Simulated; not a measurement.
## Simulated STM of 2H-WS2, 2 layers, AA

Wanted: filled- and empty-state images of 2H-WS2, 2 layers, AA.

Calculated with an electronic-structure code; plane-wave DFT, PBE-D3(BJ), built-in PAW, in the first sound run; inputs show where later runs differ.

## 1. The starting structure

The cell holds 6 atoms: 4 S and 2 W. Its edges and angles: a = 3.180 Å, b = 3.180 Å, c = 50.951 Å, α = 90.0°, β = 90.0°, γ = 120.0°. Vacuum lies along c.

## 2. Relaxation

The starting cell is a guess, so the in-plane lattice and the atoms are relaxed first, with the slab cut off from its images along the normal.

File input.yaml:

```yaml
crystal:
  lattice:
    - [3.18, 0.0, 0.0]
    - [-1.59, 2.753960784, 0.0]
    - [0.0, 0.0, 50.9512404664]
  atoms:
    - { symbol: S, position: [0.3333333333, 0.6666666667, 0.4023454544] }
    - { symbol: W, position: [0.0, 0.0, 0.4364527716] }
    - { symbol: S, position: [0.3333333333, 0.6666666667, 0.4705600887] }
    - { symbol: S, position: [0.3333333333, 0.6666666667, 0.5294399113] }
    - { symbol: W, position: [0.0, 0.0, 0.5635472284] }
    - { symbol: S, position: [0.3333333333, 0.6666666667, 0.5976545456] }
  periodic: [true, true, false]
kpoints:
  mp_grid: { grid: [10, 10, 1] }
hamiltonian:
  xc: pbe
  dispersion: d3bj
scf:
  occupations: { method: fermi_dirac, width: 0.05 }
  convergence: { dr2_threshold: 1.0e-09 }
relax:
  f_tol: 0.015
  max_steps: 90
  cell: {}
output:
  write_potential: true
  write_density: true
  volumetric_format: npy
```

Started as:

```bash
$ dft run input.yaml --threads 4 --pin off --max-ram 6144MiB --backend cpu --events-out ev --progress --plain --runs-dir out
```

Numbers of over 12 decimals in the logs are rounded to 6 here.

Log:

```text
Warning: relax.cell: scf.convergence.dr2_threshold = 1e-9 eV is looser than the 1.50734076334e-10 eV advised for a relaxation that steers and ends on the stress (1e-10 eV for each atom of the cell: 6, times the square of relax.cell.stress_2d_tol = 0.05 N/m over 20.0 Å (the atoms' height at the walk's start and 5 Å past either face), 2.506e-2 GPa, over a crystal's default 0.05). What an SCF threshold leaves in a stress goes as its square root, and in the free energy as the threshold itself, and one threshold admits the most on a small cell: [figures from the program's tests cut] Set scf.convergence.dr2_threshold to 1.50734076334e-10 eV or tighter. [rest of the remark cut]
Engine: dft, aarch64-unknown-linux-gnu
Pseudopotentials: kind: paw
Pseudopotential: S, paw, valence charge 6, recommended cutoff 420 eV (normal), S.paw
Pseudopotential: W, paw, valence charge 14, recommended cutoff 420 eV (normal), W.paw
Functional definition: PBE
  parameter kappa = 0.804
  parameter beta = 0.066725
  exchange = pbe_x(kappa = kappa, mu = beta*pi^2/3)
  correlation = pbe_c(beta = beta)
Crystal: 6 atoms, lattice volume = 446.210 Å³
Basis set: ecut = 420 eV, 8763 PW (Γ), exchange–correlation on 48×48×720 points (8 copies of the dense FFT grid, shifted against one another)
Bands: 32, of which v1, the nominal top of the filled ones, is band 26 counted from 1 (25 counted from 0)
Symmetry: 12 space group operations
Space group: P-6m2 (ITA 187), of the structure as read, at distance tolerance 7.6e-5 Å
k-points: 14 of 100 (time reversal used)
Non-local potential: S, projectors of the file, l = 0: 2, l = 1: 2, l = 2: 2
Non-local potential: W, projectors of the file, l = 0: 3, l = 1: 2, l = 2: 2, l = 3: 1
PAW form: soft (Blöchl's): semilocal exchange-correlation on the pseudo side does not see the compensation charge
PAW one-centre angular grid: S, 110 points (default); XC on 64 Gauss nodes
PAW one-centre angular grid: W, 590 points (default); XC on 64 Gauss nodes
Initial density: superposition of atomic densities (neutral atoms: chi_scale 0, normalization atom), corrected by the library's trained network
Initial wavefunctions: pseudopotential atomic-orbital guess
Functional: x = pbe(κ = 0.804, μ = 0.219515), c = pbe(β = 0.066725)
SCF iter   1: F=—  HF=-24383.814526 eV  |F-HF|=—  |Δ(HF+E_count)|=         —  Δρ=2.57e-3  dr2=3.85e-2  ethr=1.77e-3  ⟨swp⟩=12.6  Hψ=3233  notcnv=0
preconditioner: auto → Resta (q_TF=auto, 1.907 Å⁻¹)  ε∞=2.9  [insulator: Δε(μ)=1.342 eV  Ē_g=7.695 eV  σ=0.050 eV  W_gap=1.00  n_scr=30 (ndim 8)  ℏωp=10.5 eV  f_vac=0.730  D(μ)=0.00/eV (n_scr^D=0)  ε∞_Penn≈2.9  vacuum switching on, ρ_ref=4.3e-3 e/Å³]
SCF iter   2: F=—  HF=-24383.828791 eV  |F-HF|=—  |Δ(HF+E_count)|=   1.43e-2  Δρ=1.82e-3  dr2=6.83e-2  ethr=7.40e-5  ⟨swp⟩=3.6  Hψ=1186  notcnv=0  defer=11
SCF iter   3: F=—  HF=-24383.826200 eV  |F-HF|=—  |Δ(HF+E_count)|=   2.59e-3  Δρ=1.10e-3  dr2=8.71e-3  ethr=7.40e-5  ⟨swp⟩=2.6  Hψ=742  notcnv=0  defer=11
SCF iter   4: F=—  HF=-24383.828804 eV  |F-HF|=—  |Δ(HF+E_count)|=   2.60e-3  Δρ=4.14e-4  dr2=1.81e-3  ethr=1.67e-5  ⟨swp⟩=3.4  Hψ=869  notcnv=0  defer=11
SCF iter   5: F=—  HF=-24383.828790 eV  |F-HF|=—  |Δ(HF+E_count)|=   1.32e-5  Δρ=8.48e-5  dr2=4.36e-5  ethr=3.49e-6  ⟨swp⟩=2.9  Hψ=690  notcnv=0  defer=11
SCF iter   6: F=—  HF=-24383.828761 eV  |F-HF|=—  |Δ(HF+E_count)|=   2.94e-5  Δρ=3.40e-5  dr2=6.93e-6  ethr=8.38e-8  ⟨swp⟩=3.3  Hψ=1077  notcnv=0  defer=11
SCF iter   7: F=—  HF=-24383.828764 eV  |F-HF|=—  |Δ(HF+E_count)|=   3.06e-6  Δρ=9.72e-6  dr2=7.59e-7  ethr=1.33e-8  ⟨swp⟩=3.0  Hψ=841  notcnv=0  defer=11
SCF iter   8: F=—  HF=-24383.828635 eV  |F-HF|=—  |Δ(HF+E_count)|=   1.29e-4  Δρ=1.97e-6  dr2=3.18e-8  ethr=1.46e-9  ⟨swp⟩=3.4  Hψ=963  notcnv=0  defer=11
SCF iter   9: F=—  HF=-24383.828635 eV  |F-HF|=—  |Δ(HF+E_count)|=   1.40e-8  Δρ=3.86e-7  dr2=1.03e-9  ethr=6.11e-11  ⟨swp⟩=3.6  Hψ=1036  notcnv=0  defer=11
SCF iter  10: F=-24383.828635 eV  HF=-24383.828635 eV  |F-HF|=4.73e-10  |Δ(HF+E_count)|=   4.09e-9  Δρ=9.65e-8  dr2=5.83e-11  ethr=1.92e-12  ⟨swp⟩=12.7  Hψ=3920  notcnv=0
SCF 1 converged in 10 iterations: F = -24383.828635 eV  dr2 = 5.83e-11
  greatest PAW one-centre occupation: 1.000 electrons in one spin orbital (limit 2), on the W atom at site 4 (counted from 0), in its partial waves of l = 0
relax step   1: F+E_penalty+E_count = -24383.82863491 eV  Δ(F+E_penalty+E_count) = +0.000e0 eV  max|allowed force component| = 3.076e0 eV/Å  Δτ_max = 0.0000 Å  P = -12.820 N/m  Ω = 446.210 Å³  fix = [c, alpha, beta]  reactions: c -0.000 N/m  (10 SCF iters, accepted)
Crystal: 6 atoms, lattice volume = 442.272 Å³
Basis set: ecut = 420 eV, 8535 PW (Γ), exchange–correlation on 48×48×720 points (8 copies of the dense FFT grid, shifted against one another)
Initial density: handed on by an earlier stage of this run
Initial wavefunctions: those handed on with the density
iter 1 solved again at ethr=8.22e-4 eV; its pass at ethr=3.10e-3 eV (dr2=4.27e-1 eV) is discarded
SCF iter   1: F=—  HF=-24384.986068 eV  |F-HF|=—  |Δ(HF+E_count)|=         —  Δρ=7.82e-3  dr2=4.57e-1  ethr=8.22e-4  ⟨swp⟩=2.3  Hψ=3987  notcnv=0
eigensolver tolerance schedule calibrated: the retry pair's looser diagonalisation under-reported the residual by θ = 0.06 (0.11/decade); ethr = c·dr2/N_el runs at the constant in force after the calibration composes with the one it found (an armed cap, an earlier calibration), c = 8.1e-2
preconditioner: auto → Resta (q_TF=auto, 1.910 Å⁻¹)  ε∞=2.6  [insulator: Δε(μ)=1.598 eV  Ē_g=8.359 eV  σ=0.050 eV  W_gap=1.00  n_scr=30 (ndim 8)  ℏωp=10.6 eV  f_vac=0.739  D(μ)=0.00/eV (n_scr^D=0)  ε∞_Penn≈2.6  vacuum switching on, ρ_ref=5.1e-3 e/Å³]
SCF iter   2: F=—  HF=-24384.927295 eV  |F-HF|=—  |Δ(HF+E_count)|=   5.88e-2  Δρ=4.23e-3  dr2=1.73e-1  ethr=7.14e-4  ⟨swp⟩=3.6  Hψ=929  notcnv=0
SCF iter   3: F=—  HF=-24384.899090 eV  |F-HF|=—  |Δ(HF+E_count)|=   2.82e-2  Δρ=2.23e-3  dr2=1.92e-2  ethr=2.70e-4  ⟨swp⟩=3.8  Hψ=952  notcnv=0  defer=10
SCF iter   4: F=—  HF=-24384.896443 eV  |F-HF|=—  |Δ(HF+E_count)|=   2.65e-3  Δρ=4.68e-4  dr2=9.05e-4  ethr=3.00e-5  ⟨swp⟩=3.2  Hψ=972  notcnv=0  defer=10
SCF iter   5: F=—  HF=-24384.896573 eV  |F-HF|=—  |Δ(HF+E_count)|=   1.30e-4  Δρ=1.65e-4  dr2=7.11e-4  ethr=1.41e-6  ⟨swp⟩=3.3  Hψ=949  notcnv=0  defer=10
SCF iter   6: F=—  HF=-24384.896529 eV  |F-HF|=—  |Δ(HF+E_count)|=   4.41e-5  Δρ=8.54e-5  dr2=1.73e-4  ethr=1.11e-6  ⟨swp⟩=2.7  Hψ=642  notcnv=0  defer=10
SCF iter   7: F=—  HF=-24384.896513 eV  |F-HF|=—  |Δ(HF+E_count)|=   1.59e-5  Δρ=2.66e-5  dr2=1.19e-5  ethr=2.70e-7  ⟨swp⟩=3.5  Hψ=817  notcnv=0  defer=10
[...]
preconditioner: auto → Resta (q_TF=auto, 1.911 Å⁻¹)  ε∞=2.6  [insulator: Δε(μ)=1.804 eV  Ē_g=8.376 eV  σ=0.050 eV  W_gap=1.00  n_scr=30 (ndim 8)  ℏωp=10.6 eV  f_vac=0.729  D(μ)=0.00/eV (n_scr^D=0)  ε∞_Penn≈2.6  vacuum switching on, ρ_ref=5.1e-3 e/Å³]
SCF iter   2: F=—  HF=-24384.924209 eV  |F-HF|=—  |Δ(HF+E_count)|=   1.10e-2  Δρ=4.32e-3  dr2=2.57e-1  ethr=5.69e-4  ⟨swp⟩=4.5  Hψ=850  notcnv=0  defer=4
SCF iter   3: F=—  HF=-24384.909090 eV  |F-HF|=—  |Δ(HF+E_count)|=   1.51e-2  Δρ=3.61e-3  dr2=1.01e-1  ethr=4.95e-4  ⟨swp⟩=4.4  Hψ=833  notcnv=0  defer=4
SCF iter   4: F=—  HF=-24384.903142 eV  |F-HF|=—  |Δ(HF+E_count)|=   5.95e-3  Δρ=1.38e-3  dr2=1.53e-2  ethr=1.94e-4  ⟨swp⟩=3.6  Hψ=757  notcnv=0  defer=3
SCF iter   5: F=—  HF=-24384.902424 eV  |F-HF|=—  |Δ(HF+E_count)|=   7.18e-4  Δρ=4.73e-4  dr2=1.04e-3  ethr=2.94e-5  ⟨swp⟩=3.1  Hψ=855  notcnv=0  defer=4
SCF iter   6: F=—  HF=-24384.903121 eV  |F-HF|=—  |Δ(HF+E_count)|=   6.97e-4  Δρ=5.89e-4  dr2=2.03e-3  ethr=1.99e-6  ⟨swp⟩=3.4  Hψ=1115  notcnv=0  defer=3
SCF iter   7: F=—  HF=-24384.902395 eV  |F-HF|=—  |Δ(HF+E_count)|=   7.25e-4  Δρ=9.28e-5  dr2=5.65e-5  ethr=1.99e-6  ⟨swp⟩=2.6  Hψ=870  notcnv=0  defer=3
SCF iter   8: F=—  HF=-24384.902381 eV  |F-HF|=—  |Δ(HF+E_count)|=   1.41e-5  Δρ=1.20e-5  dr2=1.20e-6  ethr=1.09e-7  ⟨swp⟩=3.6  Hψ=1059  notcnv=0  defer=3
SCF iter   9: F=—  HF=-24384.902255 eV  |F-HF|=—  |Δ(HF+E_count)|=   1.26e-4  Δρ=2.49e-6  dr2=3.20e-8  ethr=2.31e-9  ⟨swp⟩=3.9  Hψ=1142  notcnv=0  defer=3
SCF iter  10: F=—  HF=-24384.902255 eV  |F-HF|=—  |Δ(HF+E_count)|=   1.94e-8  Δρ=6.94e-7  dr2=2.93e-9  ethr=6.15e-11  ⟨swp⟩=3.6  Hψ=1096  notcnv=0  defer=3
SCF iter  11: F=-24384.902255 eV  HF=-24384.902255 eV  |F-HF|=3.13e-10  |Δ(HF+E_count)|=  4.47e-10  Δρ=1.53e-7  dr2=4.23e-10  ethr=1.92e-12  ⟨swp⟩=13.6  Hψ=4129  notcnv=0
SCF 3 converged in 11 iterations: F = -24384.902255 eV  dr2 = 4.23e-10
relax step   3: F+E_penalty+E_count = -24384.90225493 eV  Δ(F+E_penalty+E_count) = -5.707e-3 eV  max|allowed force component| = 2.217e-1 eV/Å  Δτ_max = 0.1949 Å  P = -1.204 N/m  Ω = 440.647 Å³  energy of the carried Pulay correction = +2.028e-4 eV  fix = [c, alpha, beta]  reactions: c -0.000 N/m  (11 SCF iters, accepted)
[...]
relax step   4: F+E_penalty+E_count = -24384.91076116 eV  Δ(F+E_penalty+E_count) = -8.506e-3 eV  max|allowed force component| = 4.950e-2 eV/Å  Δτ_max = 0.0823 Å  P = -0.249 N/m  Ω = 440.376 Å³  energy of the carried Pulay correction = +2.128e-4 eV  fix = [c, alpha, beta]  reactions: c -0.000 N/m  (10 SCF iters, accepted)
[...]
relax step   5: F+E_penalty+E_count = -24384.91106684 eV  Δ(F+E_penalty+E_count) = -3.057e-4 eV  max|allowed force component| = 2.058e-2 eV/Å  Δτ_max = 0.0163 Å  P = +0.013 N/m  Ω = 439.797 Å³  energy of the carried Pulay correction = +2.340e-4 eV  fix = [c, alpha, beta]  reactions: c +0.000 N/m  (9 SCF iters, accepted)
[...]
relax step   6: F+E_penalty+E_count = -24384.91108431 eV  Δ(F+E_penalty+E_count) = -1.747e-5 eV  max|allowed force component| = 5.058e-3 eV/Å  Δτ_max = 0.0026 Å  P = +0.008 N/m  Ω = 439.792 Å³  energy of the carried Pulay correction = +2.342e-4 eV  fix = [c, alpha, beta]  reactions: c +0.000 N/m  (8 SCF iters, accepted)
Initial wavefunctions: pseudopotential atomic-orbital guess (no wavefunctions were taken with the density)
iter 1 solved again at ethr=1.12e-7 eV; its pass at ethr=3.10e-3 eV (dr2=5.80e-5 eV) is discarded
SCF iter   1: F=—  HF=-24384.911024 eV  |F-HF|=—  |Δ(HF+E_count)|=         —  Δρ=1.20e-5  dr2=9.24e-8  ethr=1.12e-7  ⟨swp⟩=7.1  Hψ=5903  notcnv=0
SCF iter   2: F=—  HF=-24384.910814 eV  |F-HF|=—  |Δ(HF+E_count)|=   2.10e-4  Δρ=6.05e-6  dr2=2.65e-8  ethr=1.78e-10  ⟨swp⟩=5.2  Hψ=1561  notcnv=0
SCF iter   3: F=—  HF=-24384.910814 eV  |F-HF|=—  |Δ(HF+E_count)|=   1.78e-8  Δρ=1.73e-6  dr2=3.99e-8  ethr=5.09e-11  ⟨swp⟩=3.1  Hψ=993  notcnv=0
SCF iter   4: F=-24384.910814 eV  HF=-24384.910814 eV  |F-HF|=2.55e-10  |Δ(HF+E_count)|=   5.45e-9  Δρ=4.01e-7  dr2=6.99e-10  ethr=1.92e-12  ⟨swp⟩=16.4  Hψ=4937  notcnv=0
SCF 7 converged in 4 iterations: F = -24384.910814 eV  dr2 = 6.99e-10
relax step   7: F+E_penalty+E_count = -24384.91081384 eV  Δ(F+E_penalty+E_count) = +2.705e-4 eV  max|allowed force component| = 5.062e-3 eV/Å  Δτ_max = 0.0000 Å  P = +0.012 N/m  Ω = 439.792 Å³  fix = [c, alpha, beta]  reactions: c +0.000 N/m  stress off target by 1.16e-2 N/m on what of the cell is left free  SCF on the basis re-selected at this cell (its energy is not comparable with the rows above)  (4 SCF iters)
basis re-selected at this cell: Δ(F+E_penalty+E_count) = +2.705e-4 eV, ΔP = +0.004 N/m vs the last step (what re-selecting the basis moved, of the pressure what is left beyond the Pulay correction that the steps carried, after the strain that the cell walked since its last selection, with what the two solves' SCF thresholds leave and, on support functions, any second-order correction that the steps lacked; it is no m [...]
SCF converged after 4 iterations
Free energy (F): -24384.910814 eV
Harris-Foulkes:  -24384.910814 eV  (|F-HF|=2.55e-10)
Internal energy: -24384.910814 eV  (E = F + TS)
E sigma→0 (E₀):  -24384.910814 eV
Fermi energy:    -4.692713 eV
--- Per-component energies (eV) ---
  E_band       = -1244.485846
  E_kinetic    = 1333.266780
  E_local      = -249284.882038  (includes V_loc(G=0)·N_el)
  E_nonlocal   = 114.674817
  E_hartree    = 123846.498468
  E_xc         = -924.542378
  E_vxc        = -830.328470  (∫ρ·V_xc dr)
  E_paw        = -19526.283970  (= ΣΔE_a)
  E_vpaw       = -270.208642  (= ΣTr[D̂ρ^β])
  E_aug_tail   = -0.000126  (compensation charges beyond the density's cutoff)
  E_ewald      = 120058.457724
  E_disp       = -2.100091  (pairwise vdW)
  E_smearing   = -0.000000  (= −TS)
  E_closure    = 0.000000  (closes the sum)
  Σ components = -24384.910814   (vs F -24384.910814, Δ=0.00e0)
--- Forces (eV/Å), atoms counted from 1 ---
  atom   1  S      0.00000000    -0.00000000    -0.00235105
  atom   2  W      0.00000000     0.00000000     0.00506224
  atom   3  S      0.00000000     0.00000000    -0.00270296
  atom   4  S      0.00000000     0.00000000     0.00270296
  atom   5  W      0.00000000     0.00000000    -0.00506224
  atom   6  S      0.00000000    -0.00000000     0.00235105
  max |Σ_I F_I| component: 2.78e-17 eV/Å
--- 2D stress c σ (N/m, compression-positive) ---
        0.011610      -0.000000      -0.000000
        0.000000       0.011610      -0.000000
       -0.000000      -0.000000       0.000000
  P = ½ c Tr σ = 0.0116 N/m
--- Band table (eV; the first three rows and the last of 14) ---
  k-point 0: bands = [... 22 lower, -7.2488, -7.2488, -6.0095, -5.5010, -2.7653, -2.7653, -2.7303, -2.7303, ... 2 higher]
  k-point 1: bands = [... 22 lower, -7.2106, -6.9179, -6.0524, -5.6358, -3.0872, -2.9347, -2.8909, -2.7852, ... 2 higher]
  k-point 2: bands = [... 22 lower, -7.4189, -7.0084, -6.3705, -6.1572, -3.5848, -3.2304, -3.0482, -2.9997, ... 2 higher]
  k-point 13: bands = [... 22 lower, -8.2028, -7.8292, -5.8654, -5.8191, -3.5838, -3.5570, -2.5263, -2.2085, ... 2 higher]
  the weakly bound empty levels are not read free of the cell's end (no_gap_told)
--- Relaxed structure (6 steps of the walk, 6 accepted, 1 SCFs on fresh bases) ---
  F+E_penalty+E_count = -24384.91081384 eV   max|allowed force component| = 5.062e-3 eV/Å   (the final SCF, on the basis selected at the relaxed cell)
  cell:  # Å, volume = 439.7919 Å³
    - [3.157046, -1.2742074646125323e-18, 0]
    - [-1.578523, 2.734082, 0]
    - [0, 0, 50.9512404664]
  atoms:
    - { symbol: S, position: [0.333333, 0.666667, 0.403606] }
    - { symbol: W, position: [5.6404831978136705e-19, -2.8783559898885975e-17, 0.434550] }
    - { symbol: S, position: [0.333333, 0.666667, 0.465464] }
    - { symbol: S, position: [0.333333, 0.666667, 0.534536] }
    - { symbol: W, position: [-5.640483197813624e-19, -2.8783559898885975e-17, 0.565450] }
    - { symbol: S, position: [0.333333, 0.666667, 0.596394] }
```

It took 34 s on 4 threads of Arm Neoverse V2, shared host; peak memory 0.96 GiB.

The steps of the relaxation:

```csv
step,energy less that of the first step (eV),largest force component (eV/Å),volume (Å³)
1,0.0000,3.0763,446.21
2,-1.0679,0.2749,442.27
3,-1.0736,0.2217,440.65
4,-1.0821,0.0495,440.38
5,-1.0824,0.0206,439.80
6,-1.0824,0.0051,439.79
7*,-1.0822,0.0051,439.79
```

Relaxation steps marked * repeat the geometry before them on a plane-wave basis chosen anew for their cell, so energy and pressure can jump there.

Forces are held to the 12 operations that the run works with; a distortion that breaks them can't arise in this run.

```csv
cell as run,before,after,change
a (Å),3.180,3.157,-0.7 %
b (Å),3.180,3.157,-0.7 %
```

The atoms that moved most (Å, along periodic axes as changes of fractional coordinates times the final cell, across vacuum about the mean position):

```csv
atom,dx,dy,dz,length
S4,0.000,0.000,0.260,0.260
S3,0.000,0.000,-0.260,0.260
W5,0.000,0.000,0.097,0.097
W2,0.000,0.000,-0.097,0.097
S6,0.000,0.000,-0.064,0.064
S1,0.000,0.000,0.064,0.064
```

Final coordinates:

```xyz
6
Lattice="3.1570 0.0000 0.0000 -1.5785 2.7341 0.0000 0.0000 0.0000 50.9512" Properties=species:S:1:pos:R:3
S     0.0000    1.8227   20.5642
W     0.0000    0.0000   22.1409
S     0.0000    1.8227   23.7160
S     0.0000    1.8227   27.2353
W     0.0000    0.0000   28.8104
S     0.0000    1.8227   30.3870
```

The lattice constant a goes from 3.180 to 3.157 Å.

(Part 1 of 4 ends here.)

[Logs are printed without paths, hosts, clocks, repeated set-up lines and the standing remarks that a program may print on its own settings, such as how far it seeks lower states.]

[Hosts, paths, dates, database ids (printed as entryN), source tags and the programs' standing remarks are cut or masked in the printed files.]
